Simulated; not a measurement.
# Calculated records

```cif
data_sc3alsn
_symmetry_space_group_name_H-M 'Pm-3m'
_symmetry_Int_Tables_number 221
_cell_length_a 5.0206
_cell_length_b 5.0206
_cell_length_c 5.0206
_cell_angle_alpha 90.000
_cell_angle_beta 90.000
_cell_angle_gamma 90.000
_cell_volume 126.55
loop_
_atom_site_label
_atom_site_type_symbol
_atom_site_symmetry_multiplicity
_atom_site_Wyckoff_symbol
_atom_site_fract_x
_atom_site_fract_y
_atom_site_fract_z
_atom_site_occupancy
Sn1 Sn 1 a 0.00000 0.00000 0.00000 1
Sc1 Sc 3 c 0.50000 0.50000 0.00000 1
Al1 Al 1 b 0.50000 0.50000 0.50000 1
_calc_subject 'A hypothetical structure for Sc3AlSn'
_calc_method 'DFT, PBEsol, plane-wave PAW, files of the set soft_1, scalar-relativistic, no spin, cell and ions relaxed at zero pressure; PAW set soft_1 (and 1 further level or step)'
_calc_program 'unnamed code'
_calc_settings_of_one_run 'cutoff 420 eV, 6×6×6 k-mesh, Fermi-Dirac occupations, smearing width 0.05 eV, PAW set soft 1'
_calc_cost '2 runs, 8.8 s in all on 4 threads of Arm Neoverse V2, shared host (the runs of this entry)'
_calc_notes 'Bands cross the Fermi level, so it is a metal or semimetal at this level.'
_calc_space_group_relaxed 'Pm-3m'
_calc_conventional_cell 'a = 5.021, b = 5.021, c = 5.021 Å; α = 90.0°, β = 90.0°, γ = 90.0°'
_calc_volume_per_atom '25.31 Å³ (guess 20.98)'
```

[Logs are printed without paths, hosts, clocks, repeated set-up lines and the standing remarks that a program may print on its own settings, such as how far it seeks lower states.]

[Hosts, paths, dates, database ids (printed as entryN), source tags and the programs' standing remarks are cut or masked in the printed files.]
